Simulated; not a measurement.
# Spin valve Cu(111) / 4 Ni(111) / 1 Cu(111) / 4 Ni(111) / Cu(111) and its spacer series

Wanted: ballistic GMR of Cu(111) / 4 Ni(111) / 1 Cu(111) / 4 Ni(111) / Cu(111) and its neighbours in thickness.

Program: an electronic-structure code. Level of theory: plane-wave DFT, PBE, PAW files, collinear spin; ballistic transport by layer matching (Landauer), zero bias; PAW set soft_1. Results are calculated unless marked as measured.

### Step 1. Starting point

The cell holds 18 atoms: 10 Cu and 8 Ni. Cell: a = 2.556 Å, b = 2.556 Å, c = 36.339 Å, α = 90.0°, β = 90.0°, γ = 120.0°. It derives from Cu and Ni. Regions: lead, 9 atoms (9 Cu); films, 9 atoms (8 Ni and 1 Cu). The structure is stacked along c, and the current runs across the ab planes.

### Step 2. Parallel, 1-layer spacer

Two magnetic films with parallel starting moments sit in the lead. A narrow smearing and a dense mesh are used since the coupling energy is a small difference of large numbers. Energies from -0.27 to 0.27 eV in steps of 0.036 eV cover the slope of the Fermi function at 300 K, so the program can form a conductance.

Contents of input.yaml:

```yaml
crystal:
  lattice:
    - [2.5561627297, 0.0, 0.0]
    - [-1.2780813649, 2.2137018601, 0.0]
    - [0.0, 0.0, 36.3388353781]
  atoms:
    - { symbol: Cu, position: [0.0, 0.0, 0.0287171852] }
    - { symbol: Cu, position: [0.3333333333, 0.6666666667, 0.0861515555] }
    - { symbol: Cu, position: [0.6666666667, 0.3333333333, 0.1435859259] }
    - { symbol: Cu, position: [0.0, 0.0, 0.2010202962] }
    - { symbol: Ni, position: [0.3333333333, 0.6666666667, 0.2563409999], spin: 1.0 }
    - { symbol: Ni, position: [0.6666666667, 0.3333333333, 0.309548037], spin: 1.0 }
    - { symbol: Ni, position: [0.0, 0.0, 0.3627550741], spin: 1.0 }
    - { symbol: Ni, position: [0.3333333333, 0.6666666667, 0.4159621111], spin: 1.0 }
    - { symbol: Cu, position: [0.6666666667, 0.3333333333, 0.4712828148] }
    - { symbol: Ni, position: [0.0, 0.0, 0.5266035185], spin: 1.0 }
    - { symbol: Ni, position: [0.3333333333, 0.6666666667, 0.5798105556], spin: 1.0 }
    - { symbol: Ni, position: [0.6666666667, 0.3333333333, 0.6330175927], spin: 1.0 }
    - { symbol: Ni, position: [0.0, 0.0, 0.6862246297], spin: 1.0 }
    - { symbol: Cu, position: [0.3333333333, 0.6666666667, 0.7415453334] }
    - { symbol: Cu, position: [0.6666666667, 0.3333333333, 0.7989797038] }
    - { symbol: Cu, position: [0.0, 0.0, 0.8564140741] }
    - { symbol: Cu, position: [0.3333333333, 0.6666666667, 0.9138484445] }
    - { symbol: Cu, position: [0.6666666667, 0.3333333333, 0.9712828148] }
magnetization:
  spin_polarized: true
kpoints:
  mp_grid: { grid: [19, 19, 1] }
hamiltonian:
  xc: pbe
  pseudopotentials: { kind: paw, paw: { folder: soft_1 } }
scf:
  occupations: { method: fermi_dirac, width: 0.05 }
output:
  transmission:
    leads: [[0, 1]]
    kmesh: [28, 28]
    e_range: [-0.27, 0.27]
    de: 0.036
  write_potential: true
  write_density: true
  volumetric_format: npy
```

Command:

```sh
$ dft run input.yaml --threads 8 --pin off --max-ram 15360MiB --backend cpu --events-out ev --progress --plain --runs-dir out
```

Numbers of over 12 decimals in the logs are rounded to 6 here.

The log of the run:

```text
Engine: dft, x86_64-unknown-linux-gnu
Pseudopotentials: kind: paw
Pseudopotential: Cu, paw, valence charge 19, recommended cutoff 420 eV (normal), soft_1/Cu.paw
Pseudopotential: Ni, paw, valence charge 18, recommended cutoff 420 eV (normal), soft_1/Ni.paw
Functional definition: PBE
  parameter kappa = 0.804
  parameter beta = 0.066725
  exchange = pbe_x(kappa = kappa, mu = beta*pi^2/3)
  correlation = pbe_c(beta = beta)
Crystal: 18 atoms, lattice volume = 205.626 Å³
Basis set: ecut = 420 eV, 4111 PW (Γ)
Bands: 206, of which v1, the nominal top of the filled ones, is band 167 counted from 1 (166 counted from 0)
Symmetry: 12 space group operations
Space group: P-3m1 (ITA 164), of the structure as read, at distance tolerance 5.9e-5 Å
Magnetic group: BNS 164.85 (UNI 1315), of the structure as read, at distance tolerance 5.9e-5 Å
k-points: 40 of 361
Non-local potential: Cu, projectors of the file, l = 0: 3, l = 1: 2, l = 2: 3, l = 3: 1
Non-local potential: Ni, projectors of the file, l = 0: 3, l = 1: 2, l = 2: 3, l = 3: 1
PAW form: soft (Blöchl's): semilocal exchange-correlation on the pseudo side does not see the compensation charge
PAW one-centre angular grid: Cu, 590 points (default); XC on 64 Gauss nodes
PAW one-centre angular grid: Ni, 590 points (default); XC on 64 Gauss nodes
Initial density: superposition of atomic densities (chi_scale 0.1, normalization cell)
Starting moments: Σ|m| = 8 μB on 8 of 18 sites
Initial wavefunctions: pseudopotential atomic-orbital guess
Functional: x = pbe(κ = 0.804, μ = 0.219515), c = pbe(β = 0.066725)
SCF iter   1: F=—  HF=-112970.961692 eV  |F-HF|=—  |Δ(HF+E_count)|=         —  Δρ=2.15e-1 (↑1.86e-1 ↓2.15e-1)  dr2=2.15e3  dr2_m=1.26e1  M=0.845 μB ∫|m|=1.094 μB  β_m=0.30  ethr=3.10e-3  ⟨swp⟩=5.1  Hψ=53354  notcnv=0  defer=365
Mixer restart at iter 1: flushing history
preconditioner: auto → Kerker (q_TF=auto, 2.958 Å⁻¹)  [metal: Δε(μ)=0.001 eV  Ē_g=9.118 eV  σ=0.050 eV  W_gap=0.01  n_scr=88 (ndim 8)  ℏωp=35.7 eV  f_vac=0.000  D(μ)=34.57/eV (n_scr^D=566)]
spin=Collinear: Kerker preconditioning applied to the charge; magnetization (m = ρ↑ − ρ↓) channel mixes plain (no charge-response kernel on spin).
SCF iter   2: F=—  HF=-112974.412416 eV  |F-HF|=—  |Δ(HF+E_count)|=    3.45e0  Δρ=4.72e-2 (↑4.72e-2 ↓4.24e-2)  dr2=6.14e1  dr2_m=1.87e-1  M=4.483 μB ∫|m|=4.890 μB  β_m=0.29  ethr=3.10e-3  ⟨swp⟩=3.9  Hψ=38456  notcnv=0  defer=2017
SCF iter   3: F=—  HF=-112968.751142 eV  |F-HF|=—  |Δ(HF+E_count)|=    5.66e0  Δρ=6.35e-2 (↑3.88e-2 ↓6.35e-2)  dr2=4.20e2  dr2_m=1.98e0  M=2.463 μB ∫|m|=2.821 μB  β_m=0.17  ethr=3.10e-3  ⟨swp⟩=2.0  Hψ=30408  notcnv=0  defer=2073  recentre
SCF iter   4: F=—  HF=-112970.208387 eV  |F-HF|=—  |Δ(HF+E_count)|=    1.46e0  Δρ=2.21e-2 (↑1.86e-2 ↓2.21e-2)  dr2=1.65e2  dr2_m=3.27e-1  M=3.176 μB ∫|m|=3.603 μB  β_m=0.27  ethr=3.10e-3  ⟨swp⟩=2.0  Hψ=20301  notcnv=0  defer=2095
SCF iter   5: F=—  HF=-112969.803223 eV  |F-HF|=—  |Δ(HF+E_count)|=   4.05e-1  Δρ=1.73e-2 (↑1.08e-2 ↓1.73e-2)  dr2=1.50e2  dr2_m=7.48e-2  M=2.718 μB ∫|m|=3.181 μB  β_m=0.26  ethr=3.10e-3  ⟨swp⟩=2.0  Hψ=23008  notcnv=0  defer=2101
SCF iter   6: F=—  HF=-112969.556906 eV  |F-HF|=—  |Δ(HF+E_count)|=   2.46e-1  Δρ=1.36e-2 (↑1.05e-2 ↓1.36e-2)  dr2=1.11e1  dr2_m=1.04e-1  M=3.929 μB ∫|m|=4.486 μB  β_m=0.25  ethr=3.10e-3  ⟨swp⟩=2.0  Hψ=19377  notcnv=0  defer=2092
SCF iter   7: F=—  HF=-112969.446088 eV  |F-HF|=—  |Δ(HF+E_count)|=   1.11e-1  Δρ=8.98e-3 (↑6.07e-3 ↓8.98e-3)  dr2=7.69e0  dr2_m=7.02e-2  M=4.163 μB ∫|m|=4.739 μB  β_m=0.33  ethr=3.10e-3  ⟨swp⟩=2.0  Hψ=19003  notcnv=0  defer=2075
SCF iter   8: F=—  HF=-112969.394287 eV  |F-HF|=—  |Δ(HF+E_count)|=   5.18e-2  Δρ=7.92e-3 (↑6.95e-3 ↓7.92e-3)  dr2=2.02e0  dr2_m=1.81e-2  M=4.432 μB ∫|m|=5.068 μB  β_m=0.36  ethr=2.30e-3  ⟨swp⟩=1.0  Hψ=16514  notcnv=0  defer=2085
SCF iter   9: F=—  HF=-112969.368351 eV  |F-HF|=—  |Δ(HF+E_count)|=   2.59e-2  Δρ=3.60e-3 (↑3.41e-3 ↓3.60e-3)  dr2=1.11e0  dr2_m=1.86e-4  M=4.437 μB ∫|m|=5.141 μB  β_m=0.47  ethr=6.05e-4  ⟨swp⟩=2.0  Hψ=17659  notcnv=0  defer=2088
[...]
SCF iter  16: F=—  HF=-112969.363208 eV  |F-HF|=—  |Δ(HF+E_count)|=   9.06e-5  Δρ=6.96e-5 (↑6.96e-5 ↓5.50e-5)  dr2=2.63e-5  dr2_m=2.62e-6  M=4.603 μB ∫|m|=5.331 μB  β_m=0.66  ethr=8.97e-8  ⟨swp⟩=2.0  Hψ=28867  notcnv=0  defer=2061
SCF iter  17: F=—  HF=-112969.363218 eV  |F-HF|=—  |Δ(HF+E_count)|=   9.58e-6  Δρ=1.03e-4 (↑6.55e-5 ↓1.03e-4)  dr2=3.29e-5  dr2_m=1.04e-6  M=4.603 μB ∫|m|=5.331 μB  β_m=0.66  ethr=7.88e-9  ⟨swp⟩=2.0  Hψ=28642  notcnv=0  defer=2061
SCF iter  18: F=—  HF=-112969.363216 eV  |F-HF|=—  |Δ(HF+E_count)|=   1.51e-6  Δρ=3.04e-5 (↑1.77e-5 ↓3.04e-5)  dr2=5.51e-6  dr2_m=2.56e-7  M=4.603 μB ∫|m|=5.330 μB  β_m=0.57  ethr=7.88e-9  ⟨swp⟩=2.0  Hψ=28791  notcnv=0  defer=2061
SCF iter  19: F=—  HF=-112969.363216 eV  |F-HF|=—  |Δ(HF+E_count)|=   3.30e-7  Δρ=2.41e-5 (↑1.20e-5 ↓2.41e-5)  dr2=5.30e-6  dr2_m=1.15e-7  M=4.603 μB ∫|m|=5.331 μB  β_m=0.52  ethr=1.65e-9  ⟨swp⟩=2.0  Hψ=21857  notcnv=0  defer=2061
SCF iter  20: F=—  HF=-112969.363216 eV  |F-HF|=—  |Δ(HF+E_count)|=   5.74e-8  Δρ=1.47e-5 (↑1.02e-5 ↓1.47e-5)  dr2=2.34e-6  dr2_m=2.86e-8  M=4.603 μB ∫|m|=5.331 μB  β_m=0.58  ethr=1.59e-9  ⟨swp⟩=1.0  Hψ=16480  notcnv=0  defer=2061
SCF iter  21: F=—  HF=-112969.363216 eV  |F-HF|=—  |Δ(HF+E_count)|=   5.49e-8  Δρ=1.10e-5 (↑8.54e-6 ↓1.10e-5)  dr2=4.13e-6  dr2_m=1.24e-8  M=4.603 μB ∫|m|=5.330 μB  β_m=0.45  ethr=7.01e-10  ⟨swp⟩=2.1  Hψ=19981  notcnv=0  defer=2061
SCF iter  22: F=—  HF=-112969.363216 eV  |F-HF|=—  |Δ(HF+E_count)|=   6.63e-8  Δρ=3.60e-6 (↑3.53e-6 ↓3.60e-6)  dr2=1.01e-6  dr2_m=1.78e-9  M=4.603 μB ∫|m|=5.330 μB  β_m=0.41  ethr=7.01e-10  ⟨swp⟩=1.0  Hψ=16480  notcnv=0  defer=2061
SCF iter  23: F=—  HF=-112969.363216 eV  |F-HF|=—  |Δ(HF+E_count)|=   1.82e-8  Δρ=6.55e-6 (↑2.65e-6 ↓6.55e-6)  dr2=4.53e-7  dr2_m=1.31e-8  M=4.603 μB ∫|m|=5.330 μB  β_m=0.36  ethr=3.02e-10  ⟨swp⟩=1.0  Hψ=16480  notcnv=0  defer=2061
SCF iter  24: F=—  HF=-112969.363216 eV  |F-HF|=—  |Δ(HF+E_count)|=   7.64e-9  Δρ=2.11e-6 (↑1.56e-6 ↓2.11e-6)  dr2=4.23e-8  dr2_m=3.29e-9  M=4.603 μB ∫|m|=5.331 μB  β_m=0.35  ethr=1.36e-10  ⟨swp⟩=1.0  Hψ=16481  notcnv=0  defer=2061
SCF iter  25: F=-112969.363216 eV  HF=-112969.363216 eV  |F-HF|=2.26e-8  |Δ(HF+E_count)|=   1.41e-9  Δρ=1.80e-6 (↑9.92e-7 ↓1.80e-6)  dr2=2.48e-8  dr2_m=7.39e-10  M=4.603 μB ∫|m|=5.331 μB  ethr=1.27e-11  ⟨swp⟩=8.8  Hψ=72121  notcnv=0
SCF 1 converged in 25 iterations: F = -112969.363216 eV  dr2 = 2.48e-8
  greatest PAW one-centre occupation: 1.001 electrons in one spin orbital (limit 2), on the Ni atom at site 9 (counted from 0), in its partial waves of l = 1
transmission: 816 of 8160 steps passed
transmission: 1632 of 8160 steps passed
[...]
transmission: 8160 of 8160 steps passed
SCF converged after 25 iterations
Magnetization: 4.6028 μB (169.3014 up, 164.6986 down)
Absolute magnetization: 5.3462 μB (∫|ρ↑−ρ↓|, with the PAW one-centre terms)
Spin contamination: 0.1512 ħ² per cell (⟨S²⟩ above its minimum at these occupations)
Per-site moments (μB) at R_I (Å): [(0.00264703, 1.054417), (0.000449137, 1.054417), (-0.000974629, 1.054417), (-0.000285803, 1.028710), (0.510533, 1.003346), (0.696365, 1.003346), (0.698203, 1.003346), (0.538594, 1.003346), (0.00969557, 1.028710), (0.538594, 1.003346), (0.698203, 1.003346), (0.696365, 1.003346), (0.510533, 1.003346), (-0.000285803, 1.028710), (-0.000974629, 1.054417), (0.000449137, 1.054417), (0.00264703, 1.054417), (0.00169766, 1.054417)]
Free energy (F): -112969.363216 eV
Harris-Foulkes:  -112969.363216 eV  (|F-HF|=2.26e-8)
Internal energy: -112969.223775 eV  (E = F + TS)
E sigma→0 (E₀):  -112969.293495 eV
Entropy (-TS):   -0.139441 eV (-7.747 meV/atom)
Fermi energy:    16.946997 eV
--- Per-component energies (eV) ---
  E_band       = -5996.821587
  E_kinetic    = 5332.154271
  E_local      = -67259.862652  (includes V_loc(G=0)·N_el)
  E_nonlocal   = 7955.927605
  E_hartree    = 31113.836979
  E_xc         = -1592.750526
  E_vxc        = -2055.720454  (∫ρ·V_xc dr)
  E_paw        = -31399.058569  (= ΣΔE_a)
  E_vpaw       = -12197.012935  (= ΣTr[D̂ρ^β])
  E_aug_tail   = 0.016872  (compensation charges beyond the density's cutoff)
  E_ewald      = -57119.487755
  E_smearing   = -0.139441  (= −TS)
  E_closure    = -0.000000  (closes the sum)
  Σ components = -112969.363216   (vs F -112969.363216, Δ=0.00e0)
--- Band table (eV; the first three rows and the last of 80) ---
  k-point 0 ↑: bands = [... 163 lower, 15.7073, 15.7073, 15.7179, 15.7179, 15.7457, 15.7457, 15.7655, 16.0787, ... 35 higher]
  k-point 1 ↑: bands = [... 163 lower, 15.6597, 15.6823, 15.7570, 15.7706, 15.7880, 15.8249, 15.8661, 15.9207, ... 35 higher]
  k-point 2 ↑: bands = [... 163 lower, 15.6354, 15.6553, 15.6975, 15.8239, 15.8345, 15.8786, 15.9056, 16.0926, ... 35 higher]
  k-point 39 ↓: bands = [... 163 lower, 19.4495, 19.7319, 20.0737, 20.2520, 20.4018, 20.5810, 20.6901, 20.7109, ... 35 higher]
--- Transmission ---
  basis      : 55 plane waves across, 51 finite elements along
  points     : 80, standing for a mesh of 28 x 28
  filling    : by the input's occupations and mesh, since the crystals that have channels conduct as metals do. If one of these is a semiconductor, that mesh has misplaced its level
  energies   : 16 from -0.270000 to 0.270000 eV about the Fermi level, 0.036000 eV apart; the leads are filled to 0.000000 eV, and channels, transmission and decay are at 0.018000 eV
  crystal 0  : Cu1, at the sites [0, 1], period 2.0871 Å, over 18.78 Å; its Hamiltonian steps by up to 8.4 meV
    offset         : up to 0.0000 Å between an atom of the period and one for which it stands
    filled         : 17.2 meV over the level at which it is neutral
    channels       : 7.844388e-1 up, 7.844388e-1 down
    conductance    : 1.0800e15 S/m² at 300 K; may be off by some 0.0 % by where its bands' edges are placed, 3.5 % from the k-mesh, 0.2 % from the distance to neutral
    slowest decay  : 0.0444 /Å at (0.0714, 0.0357)
  junction   : crystal 0 to crystal 0, -0.70 to 33.55 Å
    transmission   : 5.984880e-1 up, 5.391444e-1 down
    conductance    : 7.7932e14 S/m² at 300 K (7.9502e14 on every other point, 7.7811e14 on every other energy)
    error estimate : 0.2 % from the energy spacing and 0.4 % from band edges of the leads and from resonances (wavevectors taken as independent; lower de), 2.5 % from the k-mesh, 4.5 % from the steps of its leads' Hamiltonians or their offsets (lay more layers), 0.3 % from the distance to neutral
    resistance     : 3.5046e-4 Ω µm² beyond half of each lead's own
```

It took 3.1 min on 8 threads of Intel Xeon at 2.70GHz, shared host; peak memory 3.5 GiB.

This step gave:

```
free energy                                                                : -112969.3632 eV
energy at zero smearing                                                    : -112969.2935 eV
Fermi energy                                                               : 16.95 eV
magnetization                                                              : 4.603 μB
absolute magnetization                                                     : 5.346 μB
cell area                                                                  : 5.659 Å²
step of the lead's potential                                               : 8.4 meV
ballistic conductance of the lead                                          : 1.08e15 S/m²
estimated errors of the lead's conductance                                 : 0, 3.5, 0.2 % (band edges, k-mesh, distance from neutral)
lead conductance per cell                                                  : 0.7887 G₀
conductance of the junction                                                : 7.79e14 S/m²
junction conductance per cell                                              : 0.5692 G₀
estimated errors of the junction's conductance                             : 0.2, 0.4, 2.5, 4.5, 0.3 % (energy step, band edges, k-mesh, leads' steps, distance from neutral)
area resistance that the stack adds (contact term taken off, spin by spin) : 0.3505 fΩ m²
```

Per spin. Transmission, zone mean against energy, zero at the Fermi level:

| energy (eV) | T up | T down |
| --- | --- | --- |
| -0.270 | 0.531 | 0.411 |
| -0.234 | 0.538 | 0.512 |
| -0.198 | 0.553 | 0.510 |
| -0.162 | 0.557 | 0.550 |
| -0.126 | 0.555 | 0.554 |
| -0.090 | 0.564 | 0.586 |
| -0.054 | 0.590 | 0.568 |
| -0.018 | 0.595 | 0.541 |
| 0.018 | 0.598 | 0.539 |
| 0.054 | 0.601 | 0.511 |
| 0.090 | 0.613 | 0.508 |
| 0.126 | 0.611 | 0.489 |
| 0.162 | 0.610 | 0.467 |
| 0.198 | 0.612 | 0.493 |
| 0.234 | 0.619 | 0.474 |
| 0.270 | 0.630 | 0.488 |

Per spin. Open channels, zone mean, lead up = lead down against energy, zero at the Fermi level:

| energy (eV) | open channels, zone mean, lead up = lead down |
| --- | --- |
| -0.270 | 0.784 |
| -0.234 | 0.784 |
| -0.198 | 0.784 |
| -0.162 | 0.784 |
| -0.126 | 0.800 |
| -0.090 | 0.800 |
| -0.054 | 0.800 |
| -0.018 | 0.784 |
| 0.018 | 0.784 |
| 0.054 | 0.784 |
| 0.090 | 0.800 |
| 0.126 | 0.800 |
| 0.162 | 0.800 |
| 0.198 | 0.807 |
| 0.234 | 0.838 |
| 0.270 | 0.838 |

Transmission over k1 and k2. At -0.0180 eV from the Fermi level (the log's summary may quote the solved energy on the other side of it), spin up.

log10 of the mean of each cell; the least values stand at a floor. Values, 12 rows by 16 columns:
```
-0.1  0.0 -0.1 -0.3 -0.2 -0.3 -0.1  0.0  0.0 -0.5 -3.6 -6.0 -6.0 -6.0 -4.9 -2.0
-0.7  0.0  0.0  0.0  0.0  0.0  0.0  0.0  0.0 -0.1 -0.8 -5.2 -6.0 -6.0 -6.0 -6.0
-3.3 -0.1  0.0  0.0  0.0  0.0  0.0  0.0  0.0  0.0 -0.1 -0.7 -5.5 -6.0 -6.0 -6.0
-3.3 -0.1  0.0  0.0 -0.1 -0.1 -0.1 -0.1 -0.1  0.0  0.0  0.0 -0.4 -1.7 -4.8 -6.0
-0.6  0.0  0.0  0.0 -0.1 -0.1 -0.2 -0.6 -0.2 -0.1 -0.1  0.0  0.0 -0.2 -0.5 -1.4
 0.0  0.0  0.0  0.0 -0.1 -0.1 -0.4 -6.0 -6.0 -0.5 -0.1 -0.1  0.0  0.0  0.0 -0.1
-0.3 -0.2  0.0  0.0  0.0 -0.1 -0.1 -0.5 -1.3 -1.6 -0.2 -0.1  0.0  0.0  0.0  0.0
-3.0 -3.3 -0.9 -0.3  0.0  0.0  0.0 -0.1 -0.1 -0.2 -0.1 -0.1  0.0  0.0  0.0 -0.3
-4.9 -6.0 -6.0 -4.6 -0.5  0.0  0.0  0.0 -0.1 -0.1 -0.1 -0.1  0.0  0.0  0.0 -0.4
-4.3 -6.0 -6.0 -6.0 -5.5 -0.9 -0.1  0.0  0.0  0.0  0.0  0.0  0.0  0.0  0.0 -0.3
-1.4 -5.1 -6.0 -6.0 -6.0 -4.5 -0.7  0.0  0.0  0.0  0.0  0.0  0.0  0.0  0.0 -0.1
-0.2 -0.9 -3.1 -4.9 -5.2 -4.2 -1.6 -0.2  0.0 -0.2 -0.7 -0.9 -0.9 -0.7 -0.3 -0.1
```
Columns: k1 (b1) from -0.5 to 0.464; rows upwards: k2 (b2) from -0.5 to 0.464.

Open channels over k1 and k2. At -0.0180 eV from the Fermi level (the log's summary may quote the solved energy on the other side of it), spin up.

Ten even steps from '_' (0.00) to '@' (1.00), each cell a mean:
```
@@@@@@@@@@@@@@@@@@@@@@@@@@@@@@@@@@@@________________##@@
@@@@@@@@@@@@@@@@@@@@@@@@@@@@@@@@@@@@__________________++
@@@@@@@@@@@@@@@@@@@@@@@@@@@@@@@@@@@@**__________________
@@@@@@@@@@@@@@@@@@@@@@@@@@@@@@@@@@@@@@%%________________
@@@@@@@@@@@@@@@@@@@@@@@@@@@@@@@@@@@@@@@@@@::____________
@@@@@@@@@@@@@@@@@@@@@@@@@@@@@@@@@@@@@@@@@@@@++__________
@@@@@@@@@@@@@@@@@@@@@@@@@@@@@@@@@@@@@@@@@@@@@@##________
@@@@@@@@@@@@@@@@@@@@@@@@%%%%@@@@@@@@@@@@@@@@@@@@@@......
@@@@@@@@@@@@@@@@@@@@@@**____****@@@@@@@@@@@@@@@@@@@@@@@@
@@@@@@@@@@@@@@@@@@@@@@__________==@@@@@@@@@@@@@@@@@@@@@@
@@@@@@@@@@@@@@@@@@@@@@##__________@@@@@@@@@@@@@@@@@@@@@@
@@@@@@@@@@@@@@@@@@@@@@@@::__________@@@@@@@@@@@@@@@@@@@@
@@@@@@@@@@@@@@@@@@@@@@@@@@====____==@@@@@@@@@@@@@@@@@@@@
@@------@@@@@@@@@@@@@@@@@@@@@@****@@@@@@@@@@@@@@@@@@@@@@
@@______..@@@@@@@@@@@@@@@@@@@@@@@@@@@@@@@@@@@@@@@@@@@@@@
@@__________##@@@@@@@@@@@@@@@@@@@@@@@@@@@@@@@@@@@@@@@@@@
@@____________++@@@@@@@@@@@@@@@@@@@@@@@@@@@@@@@@@@@@@@@@
@@______________::@@@@@@@@@@@@@@@@@@@@@@@@@@@@@@@@@@@@@@
@@__________________%%@@@@@@@@@@@@@@@@@@@@@@@@@@@@@@@@@@
@@--__________________@@@@@@@@@@@@@@@@@@@@@@@@@@@@@@@@@@
@@@@++________________@@@@@@@@@@@@@@@@@@@@@@@@@@@@@@@@@@
@@@@@@################@@@@@@@@@@@@@@@@@@@@@@@@@@@@@@@@@@
```
Columns: k1 (b1) from -0.5 to 0.464; rows upwards: k2 (b2) from -0.5 to 0.464.

The lead's potential steps by 8.4 meV from period to period, small in itself. The program estimates the junction's conductance to 2.5 % from the k-mesh, 0.3 % from the leads' distance from neutral and 4.5 % from their steps.

By hand: 1/G − 1/G_lead = 1/0.7793 − 1/1.08 = 0.357 fΩ m² with G in 10¹⁵ S/m².

(Part 1 of 3 ends here.)

[Logs are printed without paths, hosts, clocks, repeated set-up lines and the standing remarks that a program may print on its own settings, such as how far it seeks lower states.]

[Hosts, paths, dates, database ids (printed as entryN), source tags and the programs' standing remarks are cut or masked in the printed files.]
